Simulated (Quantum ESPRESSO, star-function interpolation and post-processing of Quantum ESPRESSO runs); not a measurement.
# Lorenz number and thermopower of n-type zincblende GaN at 600 K and 3×10¹⁹ electrons per cm³

## Problem

The lattice thermal conductivity of a doped semiconductor is usually found by subtracting the electronic part, LσT, from the measured total. The Sommerfeld value of the Lorenz number L belongs to metals. For a relaxation time that doesn't depend on energy, a smaller value holds in a dilute electron gas, and hot, heavily doped GaN lies between the two.

Consider the cubic zincblende phase, with electrons in a single spherical valley at Γ. Dopants are fully ionised and leave the bands unchanged. The mass is a computed one, and the temperature and density are chosen.

| quantity | symbol | value | unit | origin |
| --- | --- | --- | --- | --- |
| temperature | T | 600 | K | chosen condition |
| electron density | n | 3.00×10¹⁹ | cm⁻³ | chosen condition |
| band mass of the conduction valley at the Γ point (isotropic) | m^* | 0.157 | m₀ | computed [1] |
| number of equivalent valleys in the zone | g | 1 | – | computed [1] |
| non-parabolicity α of E(1 + αE) = ħ²k²/2m, from the computed band at two small steps from the extremum, mean over the light directions, conduction valley (context) | α | 0.61 | 1/eV | computed [1] |
| fundamental gap, direct, from the Γ point to the Γ point (context) | E_g | 1.73 | eV | computed [1] |

[1] Computed: Quantum ESPRESSO 7.5, DFT PBEsol, scalar-relativistic, plane waves, GBRV ultrasoft pseudopotentials.

Constants: k_B = 8.6173×10⁻⁵ eV/K; h = 6.6261×10⁻³⁴ J s; k_B = 1.3806×10⁻²³ J/K; m_0 = 9.1094×10⁻³¹ kg; e = 1.6022×10⁻¹⁹ C.

(a) Express L and the thermopower S through Fermi-Dirac integrals, for a parabolic band and a constant relaxation time τ.

(b) Find the reduced Fermi level η = μ/k_BT, with μ measured from the band edge.

(c) Evaluate L and S, and the Sommerfeld value for comparison.

(d) Compare them with a full-band calculation and find what the parabolic band misses.

## Transport as an average over energy

The starting point is the linearised Boltzmann equation, whose transport integrals are

K_p = ∫ σ(E)(E − μ)^p (−∂f/∂E) dE.

They give σ = K₀, S = K₁/(qTK₀) and, at zero current, κ_e = (K₂ − K₁²/K₀)/(q²T). Let x = E/k_BT, and let ⟨…⟩ be the average with weight σ(x)(−∂f/∂x). Then, with q = −e for electrons,

S = (k_B/q)(⟨x⟩ − η)

L = κ_e/(σT) = (k_B/e)²(⟨x²⟩ − ⟨x⟩²).

The Lorenz number thus measures the spread of the energies that carry current, and the thermopower measures their mean distance from the Fermi level.

The function σ(E) is proportional to τ, the squared velocity and the density of states. For constant τ and a parabolic band this gives σ(x) ∝ x^{3/2}. Integration by parts yields

⟨x⟩ = (5/2) F_{3/2}(η)/F_{1/2}(η)

⟨x²⟩ = (35/4) F_{5/2}(η)/F_{1/2}(η).

Without degeneracy all F_j become equal, and L = (35/4 − 25/4)(k_B/e)² = (5/2)(k_B/e)². At strong degeneracy only the width of −∂f/∂x remains, and L = (π²/3)(k_B/e)². The mass enters only through η.

## The Fermi level

The thermal energy is

k_BT = 8.6173×10⁻⁵ eV/K × 600 K = 0.05170 eV.

For a free-electron mass the effective density of states is

N₀ = 2(2πm₀k_BT/h²)^{3/2}

2πm₀k_BT = 4.741×10⁻⁵⁰ kg J

N₀ = 2 × [4.741×10⁻⁵⁰/(6.6261×10⁻³⁴)²]^{3/2} × 10⁻⁶ = 7.097×10¹⁹ cm⁻³,

where 10⁻⁶ converts m⁻³ to cm⁻³. For the one valley of GaN,

N_c = g(m*/m₀)^{3/2}N₀ = 1 × 0.157^{3/2} × 7.097×10¹⁹ cm⁻³ = 4.41×10¹⁸ cm⁻³

u = n/N_c = 3.000×10¹⁹/4.41×10¹⁸ = 6.803.

The Fermi level follows from F_{1/2}(η) = u. Numerical quadrature gives these values near the root:

F_{1/2} near the root (normalised Fermi-Dirac integrals F_j(η) = [1/Γ(j+1)] ∫₀^∞ x^j dx/(1 + e^{x−η}) by numerical quadrature):

| η | F_{1/2}(η) |
| --- | --- |
| 3.800 | 6.081 |
| 4.100 | 6.732 |
| 4.400 | 7.410 |

A parabola through the three points reaches 6.803 at

η = 4.132.

The Fermi level lies about four thermal energies inside the band, so the electrons are degenerate, but not strongly.

## Lorenz number and thermopower

Quadrature at this η gives

Fermi-Dirac integrals at this η (normalised Fermi-Dirac integrals F_j(η) = [1/Γ(j+1)] ∫₀^∞ x^j dx/(1 + e^{x−η}) by numerical quadrature):

| j | F_j(η) |
| --- | --- |
| 1/2 | 6.8028 |
| 3/2 | 14.139 |
| 5/2 | 23.277 |

and therefore

⟨x⟩ = 2.5 × 14.139/6.8028 = 5.1960

⟨x²⟩ = 8.75 × 23.277/6.8028 = 29.940.

The extra digits are needed because L contains a small difference of large terms:

(k_B/e)² = (1.3806×10⁻²³/1.6022×10⁻¹⁹)² = 0.7425×10⁻⁸ V²/K²

L = 0.7425×10⁻⁸ × (29.940 − 5.1960²) = 2.18×10⁻⁸ V²/K².

The Sommerfeld value is

L_S = (π²/3) × 0.7425×10⁻⁸ = 2.44×10⁻⁸ V²/K².

The thermopower is

S = −(1.3806×10⁻²³/1.6022×10⁻¹⁹) × (5.1960 − 4.132) V/K = −91.68 μV/K.

## What the parabolic band misses

The reference is a Boltzmann calculation on the full computed bands, also with constant τ and rigid bands. It uses the same density functional as the mass, so the comparison tests the band shape and not the functional, apart from errors of the band interpolation.

| quantity | by hand | reference | unit | hand value less reference |
| --- | --- | --- | --- | --- |
| Lorenz number, parabolic band | 2.18 | 2.12 (a) | 10⁻⁸ V²/K² | +0.060 (+2.8 %) |
| Sommerfeld value used at this density | 2.44 | 2.12 (a) | 10⁻⁸ V²/K² | +0.320 (+15.1 %) |
| thermopower | −91.68 | −101.5 (a) | μV/K | +9.8 (+9.7 %) |
| reduced Fermi level η | 4.132 | 3.48 (a) | – | +0.652 |

(a) Full calculation: star-function interpolation and post-processing of Quantum ESPRESSO runs, DFT PBEsol, scalar-relativistic, plane waves, GBRV ultrasoft pseudopotentials.

The parabolic L is 2.8 % too high, against 15.1 % for the Sommerfeld value. The thermopower is too small in magnitude by 9.8 μV/K.

The largest cause can be shown from the computed non-parabolicity. With E(1 + αE) = ħ²k²/2m*, the density is proportional to ∫ k³(−∂f/∂E) dE, and to first order in α

n/N_c ≈ F_{1/2} + (15/4)αk_BT F_{3/2}.

At η = 4.132 the second term adds about 1.7 to the density, while the whole expression rises by about 3 per unit of η. The Fermi level must therefore drop by roughly 0.6 to hold n fixed. The full bands put it 0.652 lower.

Evaluating the parabolic integrals again at η = 3.48 makes S more negative by roughly 13 μV/K and lowers L by roughly 0.04×10⁻⁸ V²/K². This is most of the miss in L and somewhat more than the miss in S.

The transport weight changes too. Since σ(E) ∝ k³/(1 + 2αE) at constant τ, high energies count for less than the gain in k³ alone would suggest. Relative to x^{3/2} the weight is reduced at high energy, which lowers L a little further and takes back part of the change in S. Both remainders have these signs.

Within constant τ, the full-band values, 2.12×10⁻⁸ V²/K² and −101.5 μV/K, are therefore the better pair to use.

## The input that limits the accuracy

For a real crystal the limiting input is the energy dependence of τ, which the comparison leaves untested. If τ ∝ E^r, the same integration by parts gives

⟨x⟩ = (r + 5/2) F_{r+3/2}/F_{r+1/2}

⟨x²⟩ = (r + 5/2)(r + 7/2) F_{r+5/2}/F_{r+1/2}.

At the η found above, r = −1/2, the law for acoustic phonons, gives roughly L = 2.1×10⁻⁸ V²/K² and S = −66 μV/K. The value r = 3/2, an idealised law for ionised impurities, gives roughly 2.6×10⁻⁸ V²/K² and −160 μV/K. The Sommerfeld value is thus not an upper bound. Polar optical phonons, important in hot GaN, follow no single power law.

The mass comes second. A semilocal functional makes the gap too small, and the mass at a direct gap shrinks with it. A mass larger by a fifth would raise |S| by roughly a sixth, close to the proportionality of the degenerate limit, but would lower L by only about 2 %.

Wall times in the study that this comes from, which may hold more runs than are used here (Quantum ESPRESSO's pw.x, PBEsol, GaN, 2 atoms, cutoff 45 Ry), all on 8 MPI ranks of Arm Neoverse N1, shared host:

| run | k-mesh | dense mesh | wall time |
| --- | --- | --- | --- |
| cell relaxation | 10×10×10 | – | 10 s |
| SCF | 10×10×10 | – | 4.1 s |
| states at fixed density | 18×18×18 | 18×18×18 | 7.2 s |
| bands at fixed density | – | – | 3.8 s |

Each time is that of one step. Some steps read the files of earlier runs, which need not all be listed here.
